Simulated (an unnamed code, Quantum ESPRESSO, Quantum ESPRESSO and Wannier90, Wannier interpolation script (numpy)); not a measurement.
# 1 ML Cr on Nb(110), 1 substrate layers: intrinsic Hall effects

Wanted: a Wannier model of 1 ML Cr on Nb(110), 1 substrate layers with spin–orbit coupling, checked against the run, and its Hall response.

Main program and level: Quantum ESPRESSO and Wannier90; PBE, plane waves, spinors with spin–orbit coupling; Wannier interpolation.

### Step 1. Set-up

The cell holds 2 atoms: 1 Nb and 1 Cr. Cell: a = 2.882 Å, b = 2.882 Å, c = 16.153 Å, α = 90.0°, β = 90.0°, γ = 109.5°. pseudomorphic film on a typed substrate lattice, hard-sphere layer spacings, unrelaxed, 14 A of vacuum. Vacuum lies along c.

 

### Step 2. SCF on spinors

Without spin–orbit coupling the anomalous Hall conductivity of a collinear magnet vanishes, so the run uses two-component states. It also sets the energy scale for the windows of the Wannier step. With the coupling on, the direction of the moments lowers the symmetry and decides which components may be finite.

Starting order: parallel moments, majority spin along (0.00, 0.00, 1.00).

Contents of scf.in:

```
&control
  calculation = 'scf', prefix = 'w', outdir = './tmp', pseudo_dir = './pseudo'
/
&system
  ibrav = 0, nat = 2, ntyp = 2
  ecutwfc = 80
  occupations = 'smearing', smearing = 'fd', degauss = 0.003675
  nbnd = 55
  noncolin = .true., lspinorb = .true.
  starting_magnetization(2) = 0.268, angle1(2) = 0.0000, angle2(2) = 0.0000
/
&electrons
  conv_thr = 1e-09, mixing_beta = 0.4, mixing_mode = 'plain', electron_maxstep = 100
/
CELL_PARAMETERS angstrom
 1.66395000 -2.35318100 0.00000000
 1.66395000 2.35318100 0.00000000
 0.00000000 0.00000000 16.15296000
ATOMIC_SPECIES
 Nb 1.0 Nb.upf
 Cr 1.0 Cr.upf
ATOMIC_POSITIONS crystal
 Nb 0.00000000 0.00000000 0.43335700
 Cr 0.50000000 0.50000000 0.56664300
K_POINTS automatic
 8 8 1 0 0 0
```

Run with:

```
$ OMP_NUM_THREADS=1 mpirun -n 2 pw.x -nk 2 -in scf.in > scf.out
```

The log of the run:

```text
[excerpt: banner, timings and solver notes left out]
Program PWSCF v.7.5 starts
     bravais-lattice index     =            0
     lattice parameter (alat)  =       5.4463  a.u.
     unit-cell volume          =     853.6391 (a.u.)^3
     number of atoms/cell      =            2
     number of atomic types    =            2
     number of electrons       =        27.00
     number of Kohn-Sham states=           55
     kinetic-energy cutoff     =      80.0000  Ry
     charge density cutoff     =     320.0000  Ry
     scf convergence threshold =      1.0E-09
     mixing beta               =       0.4000
     number of iterations used =            8  plain     mixing
     Exchange-correlation= PBE
                           (   1   4   3   4   0   0   0)
     Noncollinear calculation with spin-orbit
     celldm(1)=   5.446278  celldm(2)=   0.000000  celldm(3)=   0.000000
     celldm(4)=   0.000000  celldm(5)=   0.000000  celldm(6)=   0.000000
     crystal axes: (cart. coord. in units of alat)
               a(1) = (   0.577350  -0.816497   0.000000 )
               a(2) = (   0.577350   0.816497   0.000000 )
               a(3) = (   0.000000   0.000000   5.604685 )
     reciprocal axes: (cart. coord. in units 2 pi/alat)
               b(1) = (  0.866025 -0.612372  0.000000 )
[... cut ...]
     estimated scf accuracy    <       0.00000001 Ry
     total magnetization       =     0.00    -0.00     3.49 Bohr mag/cell
     absolute magnetization    =     4.27 Bohr mag/cell
     iteration # 62     ecut=    80.00 Ry     beta= 0.40
     total energy              =    -302.34754119 Ry
     estimated scf accuracy    <       0.00000002 Ry
     total magnetization       =    -0.00     0.00     3.49 Bohr mag/cell
     absolute magnetization    =     4.27 Bohr mag/cell
     iteration # 63     ecut=    80.00 Ry     beta= 0.40
     total energy              =    -302.34754351 Ry
     estimated scf accuracy    <          8.2E-09 Ry
     total magnetization       =    -0.00    -0.00     3.49 Bohr mag/cell
     absolute magnetization    =     4.27 Bohr mag/cell
     iteration # 64     ecut=    80.00 Ry     beta= 0.40
     total energy              =    -302.34754148 Ry
     estimated scf accuracy    <       0.00000001 Ry
     total magnetization       =    -0.00    -0.00     3.49 Bohr mag/cell
     absolute magnetization    =     4.27 Bohr mag/cell
     iteration # 65     ecut=    80.00 Ry     beta= 0.40
     total energy              =    -302.34753962 Ry
     estimated scf accuracy    <       0.00000001 Ry
     total magnetization       =     0.00    -0.00     3.49 Bohr mag/cell
     absolute magnetization    =     4.27 Bohr mag/cell
     iteration # 66     ecut=    80.00 Ry     beta= 0.40
     iteration # 66     ecut=    80.00 Ry     beta= 0.40
```

Elapsed: 19 min, on 2 MPI ranks of Arm Neoverse V2, shared host.

The run was cut off at its time limit.

### Step 3. Summary of results

```yaml
hall_conductivities: none obtained
```

In words: The self-consistent run was stopped at its time limit, so no Wannier model was built.

[Logs and program files are shortened in this print: banners, set-up blocks, solver, clock and traceback lines can be left out without a mark of their own.]

[Logs are printed without paths, hosts, clocks, repeated set-up lines and the standing remarks that a program may print on its own settings, such as how far it seeks lower states.]

[Hosts, paths, dates, database ids (printed as entryN), source tags and the programs' standing remarks are cut or masked in the printed files.]

[Where a cell is said to come from a database of computed structures, the database is the Materials Project.]

[Lattice constants of own cells that a recipe calls measured were typed without a cited source.]
